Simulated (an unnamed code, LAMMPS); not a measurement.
# A ladder of settings on liquid (Na,Li,Rb)(Br,I) at 900 K (66 atoms), part 2 of 3

One fixed geometry of liquid (Na,Li,Rb)(Br,I) at 900 K (66 atoms) is solved on a ladder of settings. A setting counts as converged where the r.m.s. difference of forces stays under 1 % of the r.m.s. force.

unnamed code; Kohn-Sham DFT, PBE, PAW (set soft_2, large core), plane waves.

The cell: 7 Na, 11 Li, 15 Rb, 22 Br and 11 I. The network of bonds at the start is that of the classical potential that made the cell. The ion parameters were fitted for water, not for melts. Only the Γ point is sampled, in a cell whose shortest periodic width is 14 Å. Spin–orbit coupling is left out.

So far. Step 3 (Plane-wave single point): The r.m.s. force component of 0.29 eV/Å and the pressure of 0.23 GPa set the scale for the differences below.

## (4) Spin polarised

Spin is switched on, but no starting moments are typed.

The input, input.yaml:

```yaml
crystal:
  lattice:
    - [14.0248, 0.0, 0.0]
    - [0.0, 14.0248, 0.0]
    - [0.0, 0.0, 14.0248]
  atoms:
    [... the 66 atom lines of step 3 ...]
kpoints:
  mp_grid: { grid: [1, 1, 1] }
hamiltonian:
  xc: pbe
  pseudopotentials: { kind: paw, core: large }
scf:
  occupations: { method: fixed }
  lower_state_search: "off"
output:
  forces: true
  stress: true
  populations: intrinsic
  dos:
    method: { smearing: { sigma: 0.1 } }
    de: 0.1
    projected: { site_lists: { Br: [Br], I: [I], Li: [Li], Na: [Na], Rb: [Rb] } }
  eigenvalues: true
magnetization:
  spin_polarized: true
```

Launch:

```bash
> dft run input.yaml --threads 8 --pin off --max-ram 15872MiB --backend cpu --events-out ev --progress --plain --runs-dir out
```

Numbers of over 12 decimals in the logs are rounded to 6 here.

What it wrote:

```text
[...]
Crystal: 66 atoms, lattice volume = 2758.608 Å³
Basis set: ecut = 420 eV, 54171 PW (Γ), exchange–correlation on 192×192×192 points (8 copies of the dense FFT grid, shifted against one another)
Bands: 297, of which v1, the nominal top of the filled ones, is band 231 counted from 1 (230 counted from 0)
Symmetry: 1 space group operations
[...]
k-points: 1
[...]
SCF iter   1: F=—  HF=-179853.680369 eV  |F-HF|=—  |Δ(HF+E_count)|=         —  Δρ=1.51e-2 (↑1.51e-2 ↓1.51e-2)  dr2=4.28e1  dr2_m=0.00e0  M=0.000 μB ∫|m|=0.000 μB  β_m=0.30  ethr=3.10e-3  ⟨swp⟩=6.0  Hψ=960  notcnv=0  defer=64
[...]
spin=Collinear: Resta preconditioning applied to the charge; magnetization (m = ρ↑ − ρ↓) channel mixes plain (no charge-response kernel on spin).
SCF iter   2: F=—  HF=-179843.543431 eV  |F-HF|=—  |Δ(HF+E_count)|=    1.01e1  Δρ=9.40e-3 (↑9.40e-3 ↓9.40e-3)  dr2=1.97e1  dr2_m=0.00e0  M=0.000 μB ∫|m|=0.000 μB  β_m=0.57  ethr=3.10e-3  ⟨swp⟩=3.0  Hψ=548  notcnv=0  defer=63
SCF iter   3: F=—  HF=-179835.612046 eV  |F-HF|=—  |Δ(HF+E_count)|=    7.93e0  Δρ=2.09e-3 (↑2.09e-3 ↓2.09e-3)  dr2=1.21e0  dr2_m=0.00e0  M=0.000 μB ∫|m|=0.000 μB  β_m=0.79  ethr=3.10e-3  ⟨swp⟩=4.0  Hψ=482  notcnv=0  defer=63
[...]
SCF iter  10: F=—  HF=-179835.630454 eV  |F-HF|=—  |Δ(HF+E_count)|=   8.25e-7  Δρ=9.69e-7 (↑9.69e-7 ↓9.69e-7)  dr2=1.21e-7  dr2_m=0.00e0  M=0.000 μB ∫|m|=0.000 μB  β_m=0.98  ethr=2.42e-10  ⟨swp⟩=2.0  Hψ=469  notcnv=0  defer=64
SCF iter  11: F=-179835.630454 eV  HF=-179835.630454 eV  |F-HF|=2.79e-9  |Δ(HF+E_count)|=   3.83e-8  Δρ=3.36e-7 (↑3.36e-7 ↓3.36e-7)  dr2=1.51e-8  dr2_m=0.00e0  M=0.000 μB ∫|m|=0.000 μB  ethr=2.16e-11  ⟨swp⟩=23.0  Hψ=2295  notcnv=0
SCF 1 converged in 11 iterations: F = -179835.630454 eV  dr2 = 1.51e-8
[...]
SCF converged after 11 iterations
Magnetization: 0.0000 μB (231.0000 up, 231.0000 down)
Absolute magnetization: 0.0000 μB (∫|ρ↑−ρ↓|)
[...]
Per-site moments (μB) at R_I (Å): [(0.0, 1.113213), (0.0, 1.144053), (0.0, 1.151716), (0.0, 1.133149), (0.0, 1.129752), (0.0, 1.176429), (0.0, 1.155628), (0.0, 1.028813), [...]
Free energy (F): -179835.630454 eV
[...]
Internal energy: -179835.630454 eV  (E = F + TS)
E sigma→0 (E₀):  -179835.630454 eV
Fermi energy:    0.773542 eV
[...]
Σ components = -179835.630454   (vs F -179835.630454, Δ=0.00e0)
--- Forces (eV/Å), atoms counted from 1 ---
  atom   1  Na    -0.04984029     0.05150330     0.10670056
  atom   2  Na     0.21649653    -0.38140295     0.24758576
  atom   3  Na     0.04665617     0.15771273     0.15725469
  atom   4  Na    -0.31878947     0.00267435    -0.27940242
[...]
atom  66  I      0.12161545    -0.20792711    -0.06921113
  max |Σ_I F_I| component: 3.99e-5 eV/Å
--- Stress (GPa, compression-positive) ---
        0.411072      -0.065251       0.007631
       -0.065251       0.057952       0.115347
        0.007631       0.115348       0.215054
  P = ⅓ Tr σ = 0.2280 GPa (2.280 kbar)
--- Band table (eV) ---
[...]
--- intrinsic populations: 66 sites ---
  site symbol       q [e]    m [muB]
     0     Na      8.3295     0.0000
     1     Na      8.2875     0.0000
     2     Na      8.3438     0.0000
[...]
65      I      7.6913     0.0000
  spilling = -0.000000 (of n_electrons = 462.000000)
```

Elapsed: 16 s, on 8 threads of Intel Xeon Platinum 8175M at 2.50GHz (Skylake/Cascade Lake), shared host; peak memory 3.4 GiB; 1.9 min of CPU time.

The program notes that spin was on with no starting moments.

Keys that differ from the reference: magnetization.spin_polarized = true and scf.lower_state_search = "off".

Forces differ from the reference by 0.005 meV/Å r.m.s., 0.0019 % of their size. The run ended on the unpolarised solution; from a start without moments that doesn't show that none is preferred.

Numbers from this run:

```yaml
free_energy: -179835.6305 eV
free_energy_per_atom: -2724.7823 eV/atom
scf_cycles: 11
pressure: 0.228 GPa
r_m_s_force_component: 0.2896 eV/Å
longest_force: 1.092 eV/Å
fermi_energy: 0.7735 eV
spacing_of_highest_filled_and_lowest_empty_level: 3.056 eV
```

Length of the force by element:

```
element  coordination  atoms  mean length of the force (eV/Å)  spread  least   most
     Br           all     22                            0.418   0.225  0.142  0.995
      I           all     11                            0.482   0.273  0.012  0.942
     Li           all     11                            0.429   0.234  0.119  0.891
     Na           all      7                            0.367   0.150  0.129  0.538
     Rb           all     15                            0.471   0.283  0.139   1.09
```

Intrinsic-atomic-orbital charges by element:

```
element  coordination  atoms  mean charge (e)  spread   least    most
     Br           all     22           -0.716  0.0296  -0.768  -0.658
      I           all     11           -0.678  0.0159  -0.705  -0.650
     Li           all     11            0.640  0.0173   0.616   0.679
     Na           all      7            0.672  0.0182   0.654   0.713
     Rb           all     15            0.764   0.011   0.743   0.788
```

Density of states as counts of states in windows of 1 eV (from the Fermi level), total and the larger projections:

```
from (eV)  to (eV)  total up  total down  Br p   I p  Rb p  Rb s  Br s
      -18      -15       0.0         0.0   0.0   0.0   0.0   0.0   0.0
      -15      -14       0.0         0.0   0.0   0.0   0.0   0.0   0.1
      -14      -13      14.3        14.3   0.0   0.0   0.2   0.6  26.4
      -13      -12       7.4         7.4   0.0   0.0   0.1   0.3  14.0
      -12      -11       7.3         7.3   0.0   0.0   1.3   0.3   0.5
      -11      -10      27.3        27.3   0.2   0.1  46.2   0.2   0.2
      -10       -9      21.6        21.6   0.2   0.1  41.4   0.0   0.3
       -9       -4       0.0         0.0   0.0   0.0   0.0   0.0   0.0
       -4       -3       0.1         0.1   0.2   0.0   0.0   0.0   0.0
       -3       -2      18.2        18.2  26.5   6.6   0.1   0.6   0.1
       -2       -1      48.6        48.6  62.5  30.2   0.4   1.5   0.1
       -1        0      31.7        31.7  36.4  25.5   0.2   0.4   0.0
        0        1       0.4         0.4   0.6   0.1   0.0   0.0   0.0
        1        2       0.0         0.0   0.0   0.0   0.0   0.0   0.0
        2        3       0.5         0.5   0.0   0.0   0.0   0.5   0.1
        3        4       1.1         1.1   0.1   0.0   0.0   1.2   0.2
        4        5      16.9        16.9   1.3   0.8   0.1  10.2   1.0
```

With fixed occupations the program's Fermi level is the highest filled level; weight inside the gap is the broadening of levels at its edges.

Between -26 and -18 eV lie 61 more states.

The stored curve holds about 415 of the 462 electrons; the rest, give or take the few that broadening carries across the Fermi level, lie in deeper levels below its range.

The levels nearest the highest filled one (over half full), pooled over k-points and spins:

```
level less the highest filled one (eV)  occupation
                                -0.122           1
                                -0.122           1
                               -0.0424           1
                               -0.0424           1
                                     0           1
                                     0           1
                                  3.06           0
                                  3.06           0
                                  4.04           0
                                  4.04           0
                                  4.20           0
                                  4.20           0
```

## (5) R2SCAN+rVV10 (small core, 500 eV)

The model changes to r2SCAN+rVV10: the semilocal functional is swapped along with the treatment of dispersion, so the differences belong to both. Besides, the potentials change from large to small cores and the cutoff goes from 420 to 500 eV.

This step: Kohn-Sham DFT, r2SCAN+rVV10, PAW (set soft_2), plane waves (unnamed code).

input.yaml, the sections that differ from step 4:

```yaml
hamiltonian:
  xc: r2scan
  dispersion: rvv10
scf:
  occupations: { method: fixed }
output:
  forces: true
  stress: true
  populations: true
  dos:
    method: { smearing: { sigma: 0.08 } }
    de: 0.1
    projected: { site_lists: { Br: [Br], I: [I], Li: [Li], Na: [Na], Rb: [Rb] } }
  eigenvalues: true
# crystal, kpoints: as in step 4
# magnetization: removed
```

What it wrote:

```text
[...]
Crystal: 66 atoms, lattice volume = 2758.608 Å³
Basis set: ecut = 500 eV, 69983 PW (Γ), exchange–correlation on 480×480×480 points (64 copies of the dense FFT grid, shifted against one another)
Bands: 352, of which v1, the nominal top of the filled ones, is band 286 counted from 1 (285 counted from 0)
Symmetry: 1 space group operations
[...]
k-points: 1
[... 6 lines on functional and potentials left out ...]
rVV10 density: all electrons in the spheres
[...]
SCF iter   1: F=—  HF=-206121.138198 eV  |F-HF|=—  |Δ(HF+E_count)|=         —  Δρ=2.97e-3  dr2=2.01e-1  dr2_τ=6.64e-2  ethr=1.77e-3  ⟨swp⟩=6.0  Hψ=1104  notcnv=0  defer=64
[...]
SCF iter   7: F=—  HF=-206121.683936 eV  |F-HF|=—  |Δ(HF+E_count)|=   2.62e-6  Δρ=1.81e-6  dr2=1.24e-7  dr2_τ=5.39e-9  ethr=2.90e-10  ⟨swp⟩=2.0  Hψ=556  notcnv=0  defer=64
SCF iter   8: F=-206121.683936 eV  HF=-206121.683936 eV  |F-HF|=8.88e-9  |Δ(HF+E_count)|=   1.75e-7  Δρ=7.36e-7  dr2=1.95e-8  dr2_τ=9.07e-10  ethr=1.75e-11  ⟨swp⟩=23.0  Hψ=2556  notcnv=0
SCF 1 converged in 8 iterations: F = -206121.683936 eV  dr2 = 1.95e-8
[...]
SCF converged after 8 iterations
Free energy (F): -206121.683936 eV
[...]
Internal energy: -206121.683936 eV  (E = F + TS)
E sigma→0 (E₀):  -206121.683936 eV
Fermi energy:    0.734192 eV
[...]
Σ components = -206121.683936   (vs F -206121.683936, Δ=0.00e0)
--- Forces (eV/Å), atoms counted from 1 ---
  atom   1  Na    -0.04355219     0.03823179     0.09376049
  atom   2  Na     0.21912648    -0.39369323     0.24040402
  atom   3  Na     0.03349222     0.15102786     0.15137780
  atom   4  Na    -0.31853648    -0.01044605    -0.28424222
[...]
atom  66  I      0.12268780    -0.20734860    -0.08639252
  max |Σ_I F_I| component: 9.67e-5 eV/Å
--- Stress (GPa, compression-positive) ---
       -0.253853      -0.080957      -0.001055
       -0.080957      -0.636395       0.114719
       -0.001055       0.114720      -0.467195
  P = ⅓ Tr σ = -0.4525 GPa (-4.525 kbar)
--- Band table (eV) ---
[...]
--- Löwdin populations: 66 sites ---
  site symbol       q [e]
     0     Na      8.3167
     1     Na      8.2744
     2     Na      8.3275
[...]
65      I     17.6558
  spilling = 0.003074 (of n_electrons = 572.000000)
```

Elapsed: 3.1 min, on 8 threads; peak memory 9.5 GiB.

Keys that differ from the reference: hamiltonian.dispersion = "rvv10", hamiltonian.pseudopotentials.core removed, hamiltonian.pseudopotentials.kind removed and hamiltonian.xc = "r2scan".

Forces differ from the reference by 22 meV/Å r.m.s., 7.5 % of their size; the pressure by -0.68 GPa and the gap by +0.47 eV. It took 3.1 min and 8 cycles; the reference's time can't be set against it, since the two runs asked for unlike analyses.

## (6) Support functions medium

With localised support functions most steps grow linearly with size, though the diagonalisation grows faster unless the density matrix is cut; this run measures error and cost at this size.

This step: Kohn-Sham DFT, PBE, PAW (set soft_2, large core), localised support functions (medium) (unnamed code).

input.yaml, the sections that differ from step 5:

```yaml
hamiltonian:
  xc: pbe
  pseudopotentials: { kind: paw, core: large }
scf:
  occupations: { method: fixed }
  eigensolver: { kind: { support_functions: { accuracy: medium } } }
  mixing: { beta: 0.4 }
  max_iter: 150
output:
  forces: true
  stress: true
  populations: true
  dos:
    method: { smearing: { sigma: 0.15 } }
    de: 0.1
    projected: { site_lists: { Br: [Br], I: [I], Li: [Li], Na: [Na], Rb: [Rb] } }
  eigenvalues: true
# crystal, kpoints: as in step 5
```

What it wrote:

```text
Warning: scf.eigensolver.kind.support_functions: disabling space-group detection — the functions' gradient is summed over unrotated k-points, so no spatial operation reduces the k-mesh or symmetrises the density; time reversal is kept, so that k and −k are solved as one point where they differ and the mesh holds both, and exact exchange and, on two spinor components, a DFT+U term hold to it where the run has them: [...]
settings of this run that can trade accuracy for cost: scf.eigensolver.kind.support_functions [...]
[...]
Crystal: 66 atoms, lattice volume = 2758.608 Å³
Basis set: ecut = 420 eV, 54171 PW (Γ), exchange–correlation on 192×192×192 points (8 copies of the dense FFT grid, shifted against one another)
Bands: 278, of which v1, the nominal top of the filled ones, is band 231 counted from 1 (230 counted from 0)
Symmetry: 1 space group operations
k-points: 1
[...]
SCF iter   1: F=—  HF=-179842.739882 eV  |F-HF|=—  |Δ(HF+E_count)|=         —  Δρ=2.65e-2  dr2=3.08e1  ethr=1.00e-1
[...]
SCF iter  16: F=—  HF=-179835.655666 eV  |F-HF|=—  |Δ(HF+E_count)|=   8.59e-4  Δρ=1.22e-5  dr2=4.45e-6  ethr=8.06e-10  κ⁻¹=1.8e-5(r=7)
SCF iter  17: F=-179835.656003 eV  HF=-179835.656003 eV  |F-HF|=1.34e-7  |Δ(HF+E_count)|=   3.38e-4  Δρ=3.09e-6  dr2=5.07e-7  ethr=8.06e-10
SCF 1 converged in 17 iterations: F = -179835.665019 eV  dr2 = 5.07e-7
[...]
output.dos: on the support functions the solved levels are converged up to 5.256 eV from the Fermi level, so that the curves end at 4.446 eV, below the run's highest bands: a larger scf.n_extra_bands or scf.max_iter (beside forces or a stress its default or more) can extend them
SCF converged after 17 iterations
Stability not checked: this state was not tested for a lower state beside it, because the mixer in use, unlike msr1, does not test its closes by its own steps (another_mixer; see scf.mixing.algorithm and scf.lower_state_search)
Free energy (F): -179835.665019 eV
[...]
Internal energy: -179835.665019 eV  (E = F + TS)
E sigma→0 (E₀):  -179835.665019 eV
Fermi energy:    0.773674 eV
[...]
Σ components = -179835.665019   (vs F -179835.665019, Δ=0.00e0)
--- Forces (eV/Å), atoms counted from 1 ---
  atom   1  Na    -0.04980530     0.05128597     0.10652046
  atom   2  Na     0.21648864    -0.38136818     0.24751169
  atom   3  Na     0.04675038     0.15828615     0.15710663
  atom   4  Na    -0.31866175     0.00270807    -0.27925442
[...]
atom  66  I      0.12175706    -0.20779778    -0.06921862
  max |Σ_I F_I| component: 8.69e-4 eV/Å
--- Stress (GPa, compression-positive) ---
        0.411572      -0.065185       0.007714
       -0.065185       0.058632       0.115478
        0.007714       0.115478       0.215604
  P = ⅓ Tr σ = 0.2286 GPa (2.286 kbar)
--- Band table (eV) ---
[...]
--- Löwdin populations: 66 sites ---
  site symbol       q [e]
     0     Na      8.3318
     1     Na      8.2899
     2     Na      8.3455
[...]
65      I      7.6373
  spilling = 0.004121 (of n_electrons = 462.000000)
[...]
```

The job ended after 1.9 min (8 threads; peak memory 4.3 GiB).

The program notes that the band table was not solved further than the SCF left it and it switched symmetry off.

Keys that differ from the reference: support_functions.accuracy = "medium", scf.max_iter = 150 and scf.mixing.beta = 0.4.

Forces differ from the reference by 0.11 meV/Å r.m.s., 0.040 % of their size, well within a tolerance of 1 %; the energy by -0.52 meV/atom. It took 1.9 min and 17 cycles; the reference's time can't be set against it, since the two runs asked for unlike analyses.

## (7) Norm-conserving potentials (1197 eV)

The potentials are swapped, which tests an error that a higher cutoff doesn't remove. Both sets freeze the same number of core electrons. Besides, the cutoff goes from 420 to 1197 eV.

This step: Kohn-Sham DFT, PBE, norm-conserving pseudopotentials, plane waves (unnamed code).

input.yaml, the sections that differ from step 6:

```yaml
hamiltonian:
  xc: pbe
  pseudopotentials: { kind: nc }
scf:
  occupations: { method: fixed }
output:
  forces: true
  stress: true
  populations: true
  dos:
    method: { smearing: { sigma: 0.1 } }
    de: 0.1
    projected: { site_lists: { Br: [Br], I: [I], Li: [Li], Na: [Na], Rb: [Rb] } }
  eigenvalues: true
# crystal, kpoints: as in step 6
```

What it wrote:

```text
[...]
Crystal: 66 atoms, lattice volume = 2758.608 Å³
Basis set: ecut = 1197.300995 eV, 259335 PW (Γ), exchange–correlation on 320×320×320 points (8 copies of the dense FFT grid, shifted against one another)
Bands: 297, of which v1, the nominal top of the filled ones, is band 231 counted from 1 (230 counted from 0)
Symmetry: 1 space group operations
[...]
k-points: 1
[...]
SCF iter   1: F=—  HF=-37601.331399 eV  |F-HF|=—  |Δ(HF+E_count)|=         —  Δρ=3.36e-2  dr2=4.45e1  ethr=3.10e-3  ⟨swp⟩=8.0  Hψ=1068  notcnv=0  defer=63
[...]
SCF iter   9: F=—  HF=-37582.095215 eV  |F-HF|=—  |Δ(HF+E_count)|=   3.24e-6  Δρ=2.32e-6  dr2=3.29e-7  ethr=6.93e-10  ⟨swp⟩=2.0  Hψ=426  notcnv=0  defer=64
SCF iter  10: F=-37582.095215 eV  HF=-37582.095215 eV  |F-HF|=1.15e-8  |Δ(HF+E_count)|=   2.07e-7  Δρ=9.93e-7  dr2=4.16e-8  ethr=2.16e-11  ⟨swp⟩=29.0  Hψ=2967  notcnv=0
SCF 1 converged in 10 iterations: F = -37582.095215 eV  dr2 = 4.16e-8
SCF converged after 10 iterations
Free energy (F): -37582.095215 eV
[...]
Internal energy: -37582.095215 eV  (E = F + TS)
E sigma→0 (E₀):  -37582.095215 eV
Fermi energy:    0.786725 eV
[...]
Σ components = -37582.095215   (vs F -37582.095215, Δ=0.00e0)
--- Forces (eV/Å), atoms counted from 1 ---
  atom   1  Na    -0.04963674     0.05209787     0.10726048
  atom   2  Na     0.21675936    -0.38141857     0.24790994
  atom   3  Na     0.04655357     0.15843847     0.15737078
  atom   4  Na    -0.31928340     0.00423830    -0.27923569
[...]
atom  66  I      0.12287113    -0.20951089    -0.06761225
  max |Σ_I F_I| component: 8.30e-4 eV/Å
--- Stress (GPa, compression-positive) ---
        0.410578      -0.065262       0.007219
       -0.065262       0.058347       0.115556
        0.007219       0.115556       0.216319
  P = ⅓ Tr σ = 0.2284 GPa (2.284 kbar)
--- Band table (eV) ---
[...]
--- Löwdin populations: 66 sites ---
  site symbol       q [e]
     0     Na      8.3244
     1     Na      8.2804
     2     Na      8.3435
[...]
65      I      7.6237
  spilling = 0.004111 (of n_electrons = 462.000000)
```

The job ended after 58 s (8 threads; peak memory 10 GiB).

Keys that differ from the reference: hamiltonian.pseudopotentials.core removed and hamiltonian.pseudopotentials.kind = "nc".

Forces differ from the reference by 0.88 meV/Å r.m.s., 0.30 % of their size. It took 58 s and 10 cycles; the reference's time can't be set against it, since the two runs asked for unlike analyses.

## (8) All settings compared

Differences are against the plane-wave reference (Kohn-Sham DFT, PBE, PAW (set soft_2, large core), plane waves), whose r.m.s. force component is 0.290 eV/Å. Energies are set beside the reference only for runs with its functional, potentials and electron count. Times are for 8 threads of Intel Xeon Platinum 8175M at 2.50GHz (Skylake/Cascade Lake), shared host. The reference's time includes ELF and grids, which some other runs skip.

```
                                 run  Δ force, r.m.s. (meV/Å)  share of r.m.s. force (%)  Δ energy (meV/atom)  Δ pressure (GPa)  Δ gap (eV)  cycles     time  host memory (GiB)
                           reference                        -                          -                    -                 -           -      10     21 s                2.9
                    spin polarised §                    0.005                     0.0019                    0                 0           0      11     16 s                3.4
   r2SCAN+rVV10 (small core, 500 eV)                     21.9                       7.55                    -            -0.680       0.467       8  3.1 min                9.5
            support functions medium                    0.114                     0.0395               -0.524            6.0e-4     -3.0e-4      17  1.9 min                4.3
norm-conserving potentials (1197 eV)                    0.882                      0.304                    -            4.0e-4     -0.0019      10     58 s                 10
```

§ No starting moments were typed, so this run doesn't test for magnetism.

(Part 2 of 3 ends here.)

[Logs are printed without paths, hosts, clocks, repeated set-up lines and the standing remarks that a program may print on its own settings, such as how far it seeks lower states.]

[Hosts, paths, dates, database ids (printed as entryN), source tags and the programs' standing remarks are cut or masked in the printed files.]
